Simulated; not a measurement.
# Nb2CS2 MXene monolayer in a perpendicular field, part 2 of 2

What dipole does a perpendicular field induce in the Nb2CS2 MXene monolayer? A positive field points along +c.

Plane-wave DFT, PBE-D3(BJ), built-in PAW (set soft_1); PAW set soft_1.

So far. Step 2 (Relaxing the slab): The lattice constant a goes from 3.151 to 3.250 Å.

## (3) Atoms held, field 0

A sawtooth potential applies the field, turning back in the middle of the vacuum. With the dipole correction the typed value is the field outside the slab. The induced dipole is small, so the SCF threshold is tight.

The cell differs from the one that the last finished run ended in (c 42.992 → 23.664 Å).

The input, input.yaml:

```yaml
crystal:
  lattice:
    - [3.2504505274, 0.0, 0.0]
    - [-1.6252252637, 2.8149727305, 0.0]
    - [0.0, 0.0, 23.6638671893]
  atoms:
    - { symbol: S, position: [0.3333333333, 0.6666666667, 0.3803266781] }
    - { symbol: Nb, position: [0.6666666667, 0.3333333333, 0.4496696362] }
    - { symbol: C, position: [0.0, 0.0, 0.5] }
    - { symbol: Nb, position: [0.3333333333, 0.6666666667, 0.5503303638] }
    - { symbol: S, position: [0.6666666667, 0.3333333333, 0.6196733219] }
kpoints:
  mp_grid: { grid: [18, 18, 1] }
  band_path:
    path: [[0, 0, 0], [0.5, 0, 0], [0.33333333, 0.33333333, 0], [0, 0, 0]]
    npoints: 16
hamiltonian:
  xc: pbe
  dispersion: d3bj
  pseudopotentials: { kind: paw, paw: { folder: soft_1 } }
scf:
  occupations: { method: fermi_dirac, width: 0.02585 }
  convergence: { dr2_threshold: 1.0e-10 }
efield:
  axis: 3
  dipole_correction: true
  ramp_position: 0.97
  ramp_width: 0.06
  amplitude: 0
output:
  dos: { projected: true, e_range: [-6, 5] }
  write_potential: true
  write_density: true
  volumetric_format: npy
  elf: true
```

Command:

```console
$ dft run input.yaml --threads 2 --pin off --max-ram 3072MiB --backend cpu --events-out ev --progress --plain --runs-dir out
```

Numbers of over 12 decimals in the logs are rounded to 6 here.

What it wrote:

```text
[...]
Crystal: 5 atoms, lattice volume = 216.523 Å³
Basis set: ecut = 420 eV, 4279 PW (Γ)
Bands: 26, of which v1, the nominal top of the filled ones, is band 21 counted from 1 (20 counted from 0)
Symmetry: 6 space group operations
k-points: 37 of 324 (time reversal used)
[...]
SCF iter   1: F=—  HF=-11171.624224 eV  |F-HF|=—  |Δ(HF+E_count)|=         —  Δρ=7.94e-2  dr2=2.11e1  ethr=3.10e-3  p=0.000 e·Å  D=2.28e-14 V/Å  ΔV_dip=-0.00 eV  dr2_dipole=1.90e-7  V_vac-E_F(+/−)=6.54/6.54 eV  ⟨swp⟩=10.5  Hψ=6272  notcnv=0
efield: sawtooth ramp at fractional position 0.9700 (set: `efield.ramp_position`, or a place that a band, a saddle search or an elastic batch's reference lends), width 0.0600; the density the first Hamiltonian is built on has a dipole p = 0.000 e·Å; the dipole correction subtracts the counter field D = 2.28e-14 V/Å, which shifts the + side's vacuum level by -0.00 eV against the − side's; the planar-averaged density in the ramp window peaks in size at 2.0e-6 e/Å³
[...]
SCF iter   2: F=—  HF=-11176.266095 eV  |F-HF|=—  |Δ(HF+E_count)|=    4.64e0  Δρ=1.18e-1  dr2=4.63e1  ethr=3.10e-3  p=-0.000 e·Å  D=-7.97e-5 V/Å  ΔV_dip=0.00 eV  dr2_dipole=1.57e-6  V_vac-E_F(+/−)=5.33/5.32 eV  ⟨swp⟩=6.3  Hψ=3455  notcnv=1  defer=21
[...]
SCF iter  13: F=-11166.098399 eV  HF=-11166.098399 eV  |F-HF|=6.18e-11  |Δ(HF+E_count)|=  5.28e-11  Δρ=1.28e-7  dr2=1.64e-11  ethr=1.00e-12  p=-0.000 e·Å  D=-1.91e-8 V/Å  ΔV_dip=0.00 eV  dr2_dipole=2.09e-16  V_vac-E_F(+/−)=5.63/5.63 eV  ⟨swp⟩=7.3  Hψ=3977  notcnv=0
SCF 1 converged in 13 iterations: F = -11166.098399 eV  dr2 = 1.64e-11
[...]
NSCF: frozen V_eff on 49 k-points
efield: sawtooth ramp at fractional position 0.9700 (kept from the solve that this one continues, or follows in the run), width 0.0600; the density the first Hamiltonian is built on has a dipole p = -0.000 e·Å; the dipole correction subtracts the counter field D = -1.91e-8 V/Å, which shifts the + side's vacuum level by +0.00 eV against the − side's; the planar-averaged density in the ramp window peaks in size at 1.7e-6 e/Å³
[...]
SCF converged after 13 iterations
Free energy (F): -11166.098399 eV
[...]
Internal energy: -11166.096250 eV  (E = F + TS)
E sigma→0 (E₀):  -11166.097325 eV
Entropy (-TS):   -0.002149 eV (-0.430 meV/atom)
Fermi energy:    0.950545 eV
Dipole field:    D = -0.000000 V/Å  (p = -0.000000 e·Å, saw-weighted, corrected)
Work function:   Φ+ = 5.6340 eV   Φ− = 5.6340 eV
Levels:          The Fermi level and band energies are counted from a zero that moves with the ramp; work functions are not
[...]
--- Band table (eV; the first three rows and the last of 37) ---
  k-point 0: bands = [... 17 lower, -0.9987, 0.2514, 0.2514, 0.7631, 1.0105, 1.0105, 2.4528, 2.4528, ... 1 higher]
  k-point 1: bands = [... 17 lower, -0.7384, -0.0108, 0.0527, 0.6098, 1.1644, 1.2270, 2.4526, 2.5218, ... 1 higher]
  k-point 2: bands = [... 17 lower, -0.8368, -0.4462, -0.2507, 0.3732, 1.3464, 1.4838, 2.4891, 2.7680, ... 1 higher]
  k-point 36: bands = [... 17 lower, -2.4298, -2.2305, -2.2305, 1.7713, 1.9274, 1.9274, 3.5784, 3.5784, ... 1 higher]
```

Wall time 20 s (2 threads of Arm Neoverse V2, shared host); peak memory 0.54 GiB.

The column dr2 measures how far the density is from self-consistency, as an energy; F and HF (Harris–Foulkes) agree once it is small.

Numbers from this step:

| Quantity | Value |
| --- | --- |
| energy at zero smearing | -11166.0973 eV |
| work function, upper face | 5.634 eV |
| dipole along the normal | -5.37e-10 e·Å |

Running mean over a fixed 2.5 Å (it still follows the layers) of the planar mean; the ramp of the sawtooth is left out. The electron's electrostatic potential energy less the Fermi level by z:

z (Å), electron's electrostatic potential energy less the Fermi level (eV) and a bar from the least value:
```
      3.0        5.6 ##############################
      3.5        5.6 ##############################
      4.0        5.6 ##############################
      4.5        5.6 ##############################
      5.0        5.6 ##############################
      5.5        5.6 ##############################
      6.0        5.6 ##############################
      6.5        5.5 ##############################
      7.0        5.0 #############################
      7.5        3.3 ##########################
      8.0        0.6 ######################
      8.5       -1.8 ##################
      9.0       -4.6 #############
      9.5       -8.6 ######
     10.0      -10.8 ###
     10.5      -11.2 ##
     11.0      -11.7 #
     11.5      -12.4 
     12.0      -12.5 
     12.5      -12.0 #
     13.0      -11.3 ##
     13.5      -11.0 ###
     14.0       -9.7 #####
     14.5       -5.9 ###########
     15.0       -2.6 ################
     15.5       -0.3 ####################
     16.0        2.4 #########################
     16.5        4.6 ############################
     17.0        5.4 ##############################
     17.5        5.6 ##############################
     18.0        5.6 ##############################
     18.5        5.6 ##############################
     19.0        5.6 ##############################
     19.5        5.6 ##############################
     20.0        5.6 ##############################
     20.5        5.6 ##############################
```

The density of states has structure finer than the step of the table below, so its rows give means over 0.2 eV, whole bins alone (the curve runs from -6 to 1.91 eV). Peaks (eV: height): -5.17: 9.17, -5.12: 9.03, -4.57: 14.5, -4.40: 10.7, -4.29: 12.7, -3.74: 8.55, -1.95: 8.74.

Table of density of states by energy, zero at the Fermi level; means over each step:

```csv
energy (eV),density of states (states/eV a cell)
-5.8,1.75
-5.6,2.82
-5.4,1.52
-5.2,3.71
-5.0,3.79
-4.8,2.52
-4.6,4.81
-4.4,8.18
-4.2,5.64
-4.0,5.57
-3.8,3.88
-3.6,3.89
-3.4,3.04
-3.2,3.32
-3.0,3.92
-2.8,3.56
-2.6,3.65
-2.4,4.44
-2.2,5.87
-2.0,5.21
-1.8,2.53
-1.6,1.50
-1.4,1.32
-1.2,2.37
-1.0,1.81
-0.8,1.63
-0.6,1.90
-0.4,1.32
-0.2,0.696
0.0,1.13
0.2,1.84
0.4,1.97
0.6,1.44
0.8,1.37
1.0,1.59
1.2,1.47
1.4,2.05
1.6,3.82
1.8,4.39
```

Projected DOS per atom over height of the atomic layer and energy from the Fermi level. Layers: S Nb C Nb S from below.

Ten even steps from '_' (0.09 states/eV) to '@' (2.21 states/eV), each cell a mean:
```
__**..**__
__--__--__
__::__::__
__..__..__
..::__::..
__________
__..__..__
....__....
::..__..::
..______..
==::__::==
##--..--##
++::__::++
==::__::==
--::__::--
----..----
::--++--::
++##@@##++
..::::::..
----------
__..::..__
__..::..__
```
Columns: height of the atomic layer (Å) from 9 to 14.7 (not evenly spaced); rows upwards: energy from the Fermi level (eV) from -5.96 to 1.87.

The electronic bands at the labelled points (eV, zero at the Fermi level):

```csv
point,band 18,band 19,band 20,band 21,band 22,band 23,band 24,band 25
Γ,-1.95,-0.70,-0.70,-0.19,0.06,0.06,1.50,1.50
halfway,-2.18,-1.86,-1.45,-1.38,0.79,1.12,1.72,2.45
M,-2.25,-2.20,-2.02,-1.18,1.49,2.08,2.69,2.88
halfway,-3.03,-2.74,-2.46,-0.57,1.64,1.94,2.20,2.99
K,-3.38,-3.18,-3.18,0.82,0.98,0.98,2.63,2.63
halfway,-2.75,-2.05,-2.02,-0.35,-0.16,1.80,2.17,2.53
Γ,-1.95,-0.70,-0.70,-0.19,0.06,0.06,1.50,1.50
```

ELF in the ca plane at fractional y = 0.333, with atoms of Nb and S within 0.2 Å of it. It is the smooth field of the valence electrons, not physical close to the nuclei.

Values, 5 rows by 16 columns, each cell a mean:
```
0.00 0.00 0.00 0.00 0.00 0.02 0.21 0.37 0.46 0.45 0.29 0.23 0.71 0.80 0.61 0.09
0.00 0.00 0.00 0.00 0.00 0.00 0.04 0.13 0.53 0.54 0.20 0.35 0.48 0.56 0.78 0.18
0.00 0.00 0.00 0.00 0.00 0.03 0.21 0.37 0.48 0.47 0.28 0.24 0.71 0.79 0.62 0.09
0.00 0.00 0.00 0.00 0.01 0.15 0.61 0.73 0.31 0.37 0.43 0.23 0.36 0.39 0.12 0.01
0.00 0.00 0.00 0.00 0.01 0.15 0.63 0.74 0.32 0.38 0.43 0.23 0.33 0.36 0.10 0.01
```
Columns run along c (16.0 Å, from fractional 0.08 to 0.75 of the cell), rows up along a (3.3 Å). Atoms in or near the plane, at fractional coordinates: Nb at (0.45, 0.67), S at (0.62, 0.67).

Electrostatic potential energy in the ca plane at fractional y = 0.333, with atoms of Nb and S within 0.2 Å of it. With pseudopotentials it is smooth inside the atoms' cores, unlike the true potential.

Ten even steps from '0' (-43 eV) to '9' (7 eV), each cell a mean:
```
99999999999999999874225788888875579999999999
99999999999999999840000588888720027999999999
99999999999999999730000488998611116999999999
99999999999999999850001688888730037999999999
99999999999999998875335788877875579999999999
99999999999999987888778887656788999999999999
99999999999999877888888887545789999999999999
99999999999999988888778887666888899999999999
```
Columns run along c (16.0 Å, from fractional 0.14 to 0.81 of the cell; values clipped at the 3rd and 97th percentile), rows up along a (3.3 Å). Atoms in or near the plane, at fractional coordinates: Nb at (0.45, 0.67), S at (0.62, 0.67).

Valence density in the ca plane at fractional y = 0.333, with atoms of Nb and S within 0.2 Å of it. It is the smooth field of the valence electrons, not physical close to the nuclei.

Ten steps, logarithmic in the rise over the least value, from '0' (0.0 e/Å³) to '9' (5.0 e/Å³), each cell a mean:
```
00000000000001233446776444334456653200000000
00000000000000123368998533334566665310000000
00000000000000122369999633334565565310000000
00000000000001123368998533334566665310000000
00000000000001234446775444444456553200000000
00000000000012345444444455554444332100000000
00000000000012355543334555565433221000000000
00000000000012344444444454554444432100000000
```
Columns run along c (16.0 Å, from fractional 0.14 to 0.81 of the cell), rows up along a (3.3 Å). Atoms in or near the plane, at fractional coordinates: Nb at (0.45, 0.67), S at (0.62, 0.67).

The work function of the upper face is 5.63 eV.

## (4) Atoms held, field 0.1 V/Å

input.yaml, as its differences from that of step 3:

```diff
@@ -26,7 +26,6 @@
   dipole_correction: true
-  ramp_position: 0.97
-  ramp_width: 0.06
-  amplitude: 0
+  ramp_position: 0.9472
+  ramp_width: 0.1056
+  amplitude: 0.1
 output:
-  dos: { projected: true, e_range: [-6, 5] }
   write_potential: true
@@ -34,2 +33 @@
   volumetric_format: npy
-  elf: true
```

What it wrote:

```text
[...]
Crystal: 5 atoms, lattice volume = 216.523 Å³
Basis set: ecut = 420 eV, 4279 PW (Γ)
Bands: 26, of which v1, the nominal top of the filled ones, is band 21 counted from 1 (20 counted from 0)
Symmetry: 6 space group operations
k-points: 37 of 324 (time reversal used)
[...]
k-point 0: bands = [... 17 lower, -0.9990, 0.2511, 0.2511, 0.7628, 1.0102, 1.0102, 2.4525, 2.4525, ... 1 higher]
  k-point 1: bands = [... 17 lower, -0.7388, -0.0111, 0.0524, 0.6096, 1.1641, 1.2267, 2.4523, 2.5215, ... 1 higher]
  k-point 2: bands = [... 17 lower, -0.8371, -0.4465, -0.2510, 0.3730, 1.3461, 1.4834, 2.4888, 2.7677, ... 1 higher]
  k-point 36: bands = [... 17 lower, -2.4228, -2.2430, -2.2182, 1.7710, 1.9254, 1.9288, 3.5765, 3.5797, ... 1 higher]
[key lines of the parts left out:]
SCF converged after 13 iterations
Free energy (F): -11166.100309 eV
Fermi energy:    0.950210 eV
Dipole field:    D = 0.031919 V/Å  (p = 0.038194 e·Å, saw-weighted, corrected)
```

The job ended after 19 s (2 threads; peak memory 0.52 GiB).

The dipole is 0.0382 e·Å.

## (5) Atoms held, field -0.1 V/Å

input.yaml, as its differences from that of step 4:

```diff
@@ -28,3 +28,3 @@
   ramp_width: 0.1056
-  amplitude: 0.1
+  amplitude: -0.1
 output:
```

What it wrote:

```text
[...]
Crystal: 5 atoms, lattice volume = 216.523 Å³
Basis set: ecut = 420 eV, 4279 PW (Γ)
Bands: 26, of which v1, the nominal top of the filled ones, is band 21 counted from 1 (20 counted from 0)
Symmetry: 6 space group operations
k-points: 37 of 324 (time reversal used)
[...]
k-point 0: bands = [... 17 lower, -0.9990, 0.2511, 0.2511, 0.7628, 1.0102, 1.0102, 2.4525, 2.4525, ... 1 higher]
  k-point 1: bands = [... 17 lower, -0.7388, -0.0111, 0.0524, 0.6096, 1.1641, 1.2267, 2.4523, 2.5215, ... 1 higher]
  k-point 2: bands = [... 17 lower, -0.8371, -0.4465, -0.2510, 0.3730, 1.3461, 1.4834, 2.4888, 2.7677, ... 1 higher]
  k-point 36: bands = [... 17 lower, -2.4228, -2.2430, -2.2182, 1.7710, 1.9254, 1.9288, 3.5765, 3.5797, ... 1 higher]
[key lines of the parts left out:]
SCF converged after 13 iterations
Free energy (F): -11166.100309 eV
Fermi energy:    0.950210 eV
Dipole field:    D = -0.031919 V/Å  (p = -0.038193 e·Å, saw-weighted, corrected)
```

It took 19 s on 2 threads; peak memory 0.52 GiB; 38 s of CPU time.

The dipole is -0.0382 e·Å.

## (6) Response, atoms held

This step: plane-wave DFT, PBE-D3(BJ), built-in PAW (set soft_1); response to a field along the normal, atoms held; PAW set soft_1.

The dipoles give the slope, and the difference of two potentials shows where the field is screened.

Numbers from this step:

| Property | Result |
| --- | --- |
| equivalent conductor thickness p/(ε₀AE) | 7.553 Å |
| distance between the outer atoms | 5.664 Å |

The dipole of the cell by applied field:

```csv
applied field (V/Å),dipole of the cell (e·Å)
-0.1000,-0.0382
0.0000,0
0.1000,0.0382
```

Local field over the applied field, running mean. From the potentials at -0.1 and 0.1 V/Å; running mean over 2.5 Å. The local field over applied field by z:

```csv
z (Å),local field over applied field
4.14,1.000
4.58,0.999
5.03,0.997
5.32,0.994
5.77,0.985
6.21,0.961
6.66,0.906
7.10,0.804
7.39,0.713
7.84,0.559
8.28,0.398
8.73,0.246
9.17,0.132
9.61,0.0674
9.91,0.0460
10.35,0.0310
10.80,0.0288
11.24,0.0322
11.68,0.0304
11.98,0.0304
12.42,0.0322
12.87,0.0288
13.31,0.0310
13.75,0.0460
14.05,0.0674
14.49,0.132
14.94,0.246
15.38,0.398
15.83,0.559
16.27,0.713
16.56,0.804
17.01,0.906
17.45,0.961
17.90,0.985
18.34,0.994
18.64,0.997
19.08,0.999
19.52,1.000
```

Electrons, planar mean, per unit field. The induced electron density by z:

```csv
z (Å),induced electron density (e/Å³ per V/Å)
4.14,1.3e-6
4.58,3.8e-6
5.03,1.1e-5
5.32,2.3e-5
5.77,6.5e-5
6.21,1.8e-4
6.66,4.6e-4
7.10,0.00112
7.39,0.00190
7.84,0.00338
8.28,0.00335
8.73,0.00122
9.17,0.00104
9.61,1.5e-4
9.91,-5.3e-4
10.35,-2.7e-4
10.80,3.9e-4
11.24,3.6e-5
11.68,6.2e-5
11.98,-6.1e-5
12.42,-3.6e-5
12.87,-3.9e-4
13.31,2.7e-4
13.75,5.3e-4
14.05,-1.5e-4
14.49,-0.00104
14.94,-0.00122
15.38,-0.00335
15.83,-0.00338
16.27,-0.00190
16.56,-0.00112
17.01,-4.6e-4
17.45,-1.8e-4
17.90,-6.5e-5
18.34,-2.3e-5
18.64,-1.1e-5
19.08,-3.8e-6
19.52,-1.3e-6
```

By hand: between -0.1 and 0.1 V/Å the dipole changes by 0.07639 e·Å, a slope of 0.3819 e·Å²/V. A perfect conductor of thickness t has p = ε₀AEt, so t = 180.95 × 0.3819 / 9.150 = 7.55 Å (e/ε₀ = 180.95 V·Å, A in Å²).

The induced dipole is that of a conductor 7.55 Å thick.

## (7) Summary of results

- gap without field: none
- work function, upper face: 5.63 eV
- equivalent conductor thickness, atoms held: 7.55 Å

What this shows: The induced dipole equals that of a perfect conductor 7.55 Å thick, while the outer atoms lie 5.66 Å apart. There is no gap over 0.03 eV, with or without the field. The main runs have no spin polarisation; a magnetic state could lie lower and would change these results. Spin-orbit coupling is left out. The MXene's terminations sit over the metal atoms of its far layer; the site over carbon or nitrogen, which some compounds prefer, was not run.

[Logs are printed without paths, hosts, clocks, repeated set-up lines and the standing remarks that a program may print on its own settings, such as how far it seeks lower states.]

[Hosts, paths, dates, database ids (printed as entryN), source tags and the programs' standing remarks are cut or masked in the printed files.]

[Maps of the electrostatic potential energy from the program leave out the sawtooth potential of an applied field or a dipole correction, so their vacuum need not be flat; planar profiles and work functions include it.]

[The density of states shown here was stored with 400 of the rows of the run's finer table, so its peaks can read low, often by over a quarter, or be missed, and its means over a window can be off by a tenth or more.]
